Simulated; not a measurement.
# Σ5 (310) boundary in bcc Mo: structure and resistance, part 3 of 3

How much does the Σ5 (310) boundary in bcc Mo reflect electrons?

unnamed code; plane-wave DFT, PBE, PAW files; relaxation of a bicrystal slab with its lowest layers held; PAW set soft_1 (the session's first sound run).

So far. Step 3 (Transmission across the boundary): Over the solved energies the transmission per spin lies between 1.29 and 1.40, out of 2.56 channels of the lead on average (up to 2.67). Step 4 (Specific resistance): Averaged over the energies near the Fermi level, 53.1 % of the channels pass, which makes 0.700 fΩ m².

**5. Single-crystal slab for reference**

The free faces cost energy too. A single-crystal slab with the same faces and held layers is relaxed, so that they cancel.

This step: plane-wave DFT, PBE, PAW files; relaxation of a single-crystal slab with its lowest layers held; PAW set soft_1.

System of this step: Mo slab, plane (3, 1, 0). The cell holds 20 atoms: 20 Mo. Its edges and angles: a = 5.219 Å, b = 3.147 Å, c = 29.908 Å, α = 90.0°, β = 90.0°, γ = 72.5°. It derives from Mo. Vacuum lies along c.

File input.yaml:

```yaml
crystal:
  lattice:
    - [5.2187091076, 0.0, 0.0]
    - [0.9488562014, 3.0005467684, 0.0]
    - [0.0, 0.0, 29.9082068143]
  atoms:
    - { symbol: Mo, position: [0.3999999998, 0.3000000001, 0.167178194] }
    - { symbol: Mo, position: [0.7999999998, 0.6000000001, 0.2004522978] }
    - { symbol: Mo, position: [0.1999999998, 0.9000000001, 0.2337264017] }
    - { symbol: Mo, position: [0.5999999999, 0.2000000001, 0.2670005055] }
    - { symbol: Mo, position: [0.9999999999, 0.5000000001, 0.3002746094] }
    - { symbol: Mo, position: [0.3999999999, 0.8000000001, 0.3335487132] }
    - { symbol: Mo, position: [0.7999999999, 0.1000000001, 0.3668228171] }
    - { symbol: Mo, position: [0.1999999999, 0.4000000001, 0.400096921] }
    - { symbol: Mo, position: [0.5999999999, 0.7000000001, 0.4333710248] }
    - { symbol: Mo, position: [0.9999999999, 1.0e-10, 0.4666451287] }
    - { symbol: Mo, position: [0.3999999999, 0.3000000001, 0.4999192325] }
    - { symbol: Mo, position: [0.7999999999, 0.6000000001, 0.5331933364] }
    - { symbol: Mo, position: [0.1999999999, 0.9, 0.5664674402] }
    - { symbol: Mo, position: [0.5999999999, 0.2, 0.5997415441] }
    - { symbol: Mo, position: [1.0, 0.5, 0.633015648] }
    - { symbol: Mo, position: [0.4, 0.8, 0.6662897518] }
    - { symbol: Mo, position: [0.8, 0.1, 0.6995638557] }
    - { symbol: Mo, position: [0.2, 0.4, 0.7328379595] }
    - { symbol: Mo, position: [0.6, 0.7, 0.7661120634] }
    - { symbol: Mo, position: [0.0, 0.0, 0.7993861672] }
kpoints:
  mp_grid: { grid: [8, 8, 1] }
hamiltonian:
  xc: pbe
  pseudopotentials: { kind: paw, paw: { folder: soft_1 } }
scf:
  occupations: { method: fermi_dirac, width: 0.1 }
relax:
  f_tol: 0.03
  max_steps: 80
  constraints: [{ sites: [0, 1, 2, 3] }]
```

Started as:

```console
dft run input.yaml --threads 4 --pin off --max-ram 15360MiB --backend cpu --events-out ev --progress --plain --runs-dir out
```

Numbers of over 12 decimals in the logs are rounded to 6 here.

Output:

```text
Warning: crystal.symmetry: narrowed to the stabiliser of the relax constraints — unitary ops 4 → 2; lowered at sites 0, 1, 2, 3, 16, 17, 18, 19 (the operations that carried what is held of a site onto what its image site leaves free; the constrained walk keeps no symmetry that its constraints do not admit)
[...]
Crystal: 20 atoms, lattice volume = 468.332 Å³
Basis set: ecut = 420 eV, 9191 PW (Γ), exchange–correlation on 72×48×400 points (8 copies of the dense FFT grid, shifted against one another)
Bands: 168, of which v1, the nominal top of the filled ones, is band 140 counted from 1 (139 counted from 0)
Symmetry: 2 space group operations
k-points: 21 of 64 (time reversal used)
[...]
SCF iter   1: F=—  HF=-99131.069669 eV  |F-HF|=—  |Δ(HF+E_count)|=         —  Δρ=9.06e-2  dr2=2.53e2  ethr=3.10e-3  ⟨swp⟩=8.1  Hψ=15412  notcnv=0
[...]
SCF iter   9: F=-99114.692776 eV  HF=-99114.692782 eV  |F-HF|=5.30e-6  |Δ(HF+E_count)|=   3.28e-6  Δρ=2.79e-5  dr2=1.02e-5  ethr=8.04e-9  ⟨swp⟩=3.9  Hψ=13678  notcnv=0
SCF 1 converged in 9 iterations: F = -99114.692776 eV  dr2 = 1.02e-5
[...]
relax step   1: F+E_penalty+E_count = -99114.69277622 eV  Δ(F+E_penalty+E_count) = +0.000e0 eV  max|allowed force component| = 1.790e0 eV/Å  Δτ_max = 0.0000 Å  (9 SCF iters, dr2 threshold 2.25e-5 eV, accepted)
[...]
SCF iter   5: F=-99114.905286 eV  HF=-99114.905284 eV  |F-HF|=1.79e-6  |Δ(HF+E_count)|=   1.64e-5  Δρ=9.47e-5  dr2=9.35e-5  ethr=2.20e-9  ⟨swp⟩=3.0  Hψ=15383  notcnv=0
SCF 2 converged in 5 iterations: F = -99114.905286 eV  dr2 = 9.35e-5
[...]
relax step   2: F+E_penalty+E_count = -99114.90528573 eV  Δ(F+E_penalty+E_count) = -2.125e-1 eV  max|allowed force component| = 7.059e-1 eV/Å  Δτ_max = 0.1948 Å  (5 SCF iters, dr2 threshold 1.00e-4 eV, accepted)
[...]
SCF iter   6: F=-99114.942080 eV  HF=-99114.942099 eV  |F-HF|=1.90e-5  |Δ(HF+E_count)|=   5.32e-5  Δρ=5.03e-5  dr2=2.55e-5  ethr=1.11e-8  ⟨swp⟩=3.3  Hψ=15061  notcnv=0
SCF 3 converged in 6 iterations: F = -99114.942080 eV  dr2 = 2.55e-5
relax step   3: F+E_penalty+E_count = -99114.94208015 eV  Δ(F+E_penalty+E_count) = -3.679e-2 eV  max|allowed force component| = 1.815e-1 eV/Å  Δτ_max = 0.1027 Å  (6 SCF iters, dr2 threshold 3.11e-5 eV, accepted)
[...]
relax step   4: F+E_penalty+E_count = -99114.94809487 eV  Δ(F+E_penalty+E_count) = -6.015e-3 eV  max|allowed force component| = 1.453e-1 eV/Å  Δτ_max = 0.0578 Å  (7 SCF iters, dr2 threshold 2.18e-6 eV, accepted)
[...]
relax step   5: F+E_penalty+E_count = -99114.95123646 eV  Δ(F+E_penalty+E_count) = -3.142e-3 eV  max|allowed force component| = 5.098e-2 eV/Å  Δτ_max = 0.0521 Å  (7 SCF iters, dr2 threshold 1.39e-6 eV, accepted)
SCF iter   1: F=—  HF=-99114.955191 eV  |F-HF|=—  |Δ(HF+E_count)|=         —  Δρ=1.93e-3  dr2=1.62e-2  ethr=7.95e-5  ⟨swp⟩=2.0  Hψ=6035  notcnv=0
[...]
SCF iter   7: F=-99114.952552 eV  HF=-99114.952552 eV  |F-HF|=2.00e-8  |Δ(HF+E_count)|=   1.96e-7  Δρ=2.40e-6  dr2=5.72e-8  ethr=3.57e-11  ⟨swp⟩=5.1  Hψ=12381  notcnv=0
SCF 6 converged in 7 iterations: F = -99114.952552 eV  dr2 = 5.72e-8
relax step   6: F+E_penalty+E_count = -99114.95255194 eV  Δ(F+E_penalty+E_count) = -1.315e-3 eV  max|allowed force component| = 1.944e-2 eV/Å  Δτ_max = 0.0238 Å  (7 SCF iters, accepted)
SCF converged after 7 iterations
Free energy (F): -99114.952552 eV
[...]
Internal energy: -99114.417740 eV  (E = F + TS)
E sigma→0 (E₀):  -99114.685146 eV
Entropy (-TS):   -0.534812 eV (-26.741 meV/atom)
Fermi energy:    12.834108 eV
[...]
--- Forces (eV/Å), atoms counted from 1 ---
  atom   1  Mo     0.31876035    -0.10080087     1.79430772
  atom   2  Mo    -0.46502764     0.14705465    -0.37288858
  atom   3  Mo     0.09018302    -0.02851837    -0.96947550
  atom   4  Mo     0.06631559    -0.02097083    -0.45137391
  atom   5  Mo    -0.00355231     0.00112334    -0.00662676
  atom   6  Mo    -0.00207431     0.00065595     0.00086983
  atom   7  Mo    -0.00618527     0.00195595     0.00000323
  atom   8  Mo    -0.00763480     0.00241434    -0.00099900
  atom   9  Mo    -0.00291880     0.00092301     0.00360266
  atom  10  Mo    -0.00111547     0.00035274     0.00180074
  atom  11  Mo     0.00154463    -0.00048845    -0.00186274
  atom  12  Mo     0.00666661    -0.00210817     0.00112941
  atom  13  Mo     0.01026299    -0.00324544    -0.00114608
  atom  14  Mo     0.01738288    -0.00549695     0.00045577
  atom  15  Mo    -0.01331735     0.00421132     0.00329899
  atom  16  Mo     0.01434142    -0.00453516     0.01579998
  atom  17  Mo    -0.01944060     0.00614766     0.01064805
  atom  18  Mo     0.00910081    -0.00287793    -0.00544665
  atom  19  Mo    -0.00144058     0.00045555    -0.01456375
  atom  20  Mo    -0.01186519     0.00375210    -0.00743640
  max |Σ_I F_I| component: 9.70e-5 eV/Å
--- Relaxed structure (6 steps of the walk, 6 accepted, 0 SCFs on fresh bases) ---
  F+E_penalty+E_count = -99114.95255194 eV   max|allowed force component| = 1.944e-2 eV/Å
  atoms:
    - { symbol: Mo, position: [0.400000, 0.300000, 0.167178194] }
    - { symbol: Mo, position: [0.800000, 0.600000, 0.200452] }
    - { symbol: Mo, position: [0.200000, 0.900000, 0.2337264017] }
    - { symbol: Mo, position: [0.599999999865, 0.200000, 0.2670005055] }
    - { symbol: Mo, position: [1.002603, 0.498699, 0.300557] }
    - { symbol: Mo, position: [0.400813, 0.799594, 0.334399] }
    - { symbol: Mo, position: [0.798708, 0.100646, 0.367378] }
    - { symbol: Mo, position: [0.198703, 0.400649, 0.401209] }
    - { symbol: Mo, position: [0.598164, 0.700918, 0.434772] }
    - { symbol: Mo, position: [0.997556, 0.00122218, 0.468090] }
    - { symbol: Mo, position: [0.397900, 0.301050, 0.501979] }
    - { symbol: Mo, position: [0.797690, 0.601155, 0.535250] }
    - { symbol: Mo, position: [0.197082, 0.901459, 0.568860] }
    - { symbol: Mo, position: [0.597130, 0.201435, 0.602535] }
    - { symbol: Mo, position: [0.995912, 0.502044, 0.635683] }
    - { symbol: Mo, position: [0.393327, 0.803336, 0.669715] }
    - { symbol: Mo, position: [0.794450, 0.102775, 0.702512] }
    - { symbol: Mo, position: [0.197468, 0.401266, 0.737335] }
    - { symbol: Mo, position: [0.606262, 0.696869, 0.770203] }
    - { symbol: Mo, position: [-0.019266, 0.00963316, 0.796509] }
```

The job ended after 5 min (4 threads of Arm Neoverse V1, shared host; peak memory 2.3 GiB; 19 min of CPU time).

The steps of the relaxation:

```csv
step,energy less that of the first step (eV),largest force component (eV/Å)
1,0.0000,1.7904
2,-0.2125,0.7059
3,-0.2493,0.1815
4,-0.2553,0.1453
5,-0.2585,0.0510
6,-0.2598,0.0194
```

The atoms that moved most (Å):

```csv
atom,dx,dy,dz,length
Mo18,-0.012,0.004,0.134,0.135
Mo20,-0.091,0.029,-0.086,0.129
Mo19,0.030,-0.009,0.122,0.126
Mo16,-0.032,0.010,0.102,0.108
Mo17,-0.026,0.008,0.088,0.092
Mo14,-0.014,0.004,0.084,0.085
Mo15,-0.019,0.006,0.080,0.082
Mo13,-0.014,0.004,0.072,0.073
```

Final coordinates:

```
Mo
1.0
     5.21871    0.00000    0.00000
     0.94886    3.00055    0.00000
     0.00000    0.00000   29.90821
Mo
20
Direct
  0.40000 0.30000 0.16718
  0.80000 0.60000 0.20045
  0.20000 0.90000 0.23373
  0.60000 0.20000 0.26700
  0.00260 0.49870 0.30056
  0.40081 0.79959 0.33440
  0.79871 0.10065 0.36738
  0.19870 0.40065 0.40121
  0.59816 0.70092 0.43477
  0.99756 0.00122 0.46809
  0.39790 0.30105 0.50198
  0.79769 0.60115 0.53525
  0.19708 0.90146 0.56886
  0.59713 0.20144 0.60253
  0.99591 0.50204 0.63568
  0.39333 0.80334 0.66972
  0.79445 0.10278 0.70251
  0.19747 0.40127 0.73733
  0.60626 0.69687 0.77020
  0.98073 0.00963 0.79651
```

This step gave:

* free energy: -99114.9526 eV
* energy at zero smearing: -99114.6851 eV
* Fermi energy: 12.83 eV

The largest force component on a free atom ends at 0.019 eV/Å, under the tolerance of 0.03, after 6 steps.

**6. Bulk reference**

The perfect crystal gives the energy per atom, for the atoms by which bicrystal and slab differ.

This step: plane-wave DFT, PBE, PAW files; bulk reference; PAW set soft_1.

System of this step: Mo. The structure is cubic, space group Im-3m (No. 229). Conventional cell: a = 3.147 Å, b = 3.147 Å, c = 3.147 Å, α = 90.00°, β = 90.00°, γ = 90.00°. Nearest to Mo lie 8 Mo at 2.73 Å.

input.yaml, the sections that differ from step 5:

```yaml
crystal:
  lattice:
    - [-1.5735, 1.5735, 1.5735]
    - [1.5735, -1.5735, 1.5735]
    - [1.5735, 1.5735, -1.5735]
  atoms:
    - { symbol: Mo, position: [0.0, 0.0, 0.0] }
kpoints:
  mp_grid: { grid: [19, 19, 19] }
# hamiltonian, scf: as in step 5
# relax: removed
```

Output:

```text
[...]
Crystal: 1 atoms, lattice volume = 15.583 Å³
Basis set: ecut = 420 eV, 321 PW (Γ)
Bands: 11, of which v1, the nominal top of the filled ones, is band 7 counted from 1 (6 counted from 0)
Symmetry: 48 space group operations
[...]
k-points: 220 of 6859
[...]
SCF iter   1: F=—  HF=-4956.682293 eV  |F-HF|=—  |Δ(HF+E_count)|=         —  Δρ=1.06e-1  dr2=1.75e0  ethr=3.10e-3  ⟨swp⟩=5.0  Hψ=13536  notcnv=0
[...]
SCF iter   6: F=-4956.064799 eV  HF=-4956.064799 eV  |F-HF|=2.67e-8  |Δ(HF+E_count)|=   1.10e-7  Δρ=3.18e-5  dr2=4.55e-8  ethr=7.14e-10  ⟨swp⟩=3.0  Hψ=5754  notcnv=0
SCF 1 converged in 6 iterations: F = -4956.064799 eV  dr2 = 4.55e-8
[...]
SCF converged after 6 iterations
Free energy (F): -4956.064799 eV
[...]
Internal energy: -4956.043863 eV  (E = F + TS)
E sigma→0 (E₀):  -4956.054331 eV
Entropy (-TS):   -0.020936 eV (-20.936 meV/atom)
Fermi energy:    21.155097 eV
[...]
```

Run time: 0.59 s. Hardware: 4 threads; peak memory 0.28 GiB; 1.9 s of CPU time.

Numbers from this step:

```yaml
free_energy: -4956.0648 eV
energy_at_zero_smearing: -4956.0543 eV
fermi_energy: 21.16 eV
```

**7. Boundary energy**

This step: plane-wave DFT, PBE, PAW files; bicrystal less single-crystal slab less bulk atoms, a boundary area; PAW set soft_1.

Numbers from this step:

* excess energy of the cell: 1.769 eV
* boundary energy: 1.810 J/m²

The boundary costs 1.8 J/m².

By hand: 1.77 eV / 15.66 Å² × 16.02 = 1.81 J/m².

**8. Results**

| Property | Result |
| --- | --- |
| specific resistance of the boundary | 0.700 fΩ m² |
| share of channels that pass | 0.531 |
| boundary energy | 1.81 J/m² |

The boundary has a specific resistance of 0.70 fΩ m² and an energy of 1.8 J/m². The boundary reflects 47 % of the channels; 0.70 fΩ m² is 7.0×10⁻¹² Ω·cm². That equals the resistance of 13 nm of bulk Mo at 300 K (measured 5.52 µΩ cm, CRC Handbook of Chemistry and Physics, 84th ed., 2003, Electrical Resistivity of Pure Metals). One starting structure was relaxed; another shift or atom count at the boundary may lie lower.

[Logs are printed without paths, hosts, clocks, repeated set-up lines and the standing remarks that a program may print on its own settings, such as how far it seeks lower states.]

[Hosts, paths, dates, database ids (printed as entryN), source tags and the programs' standing remarks are cut or masked in the printed files.]
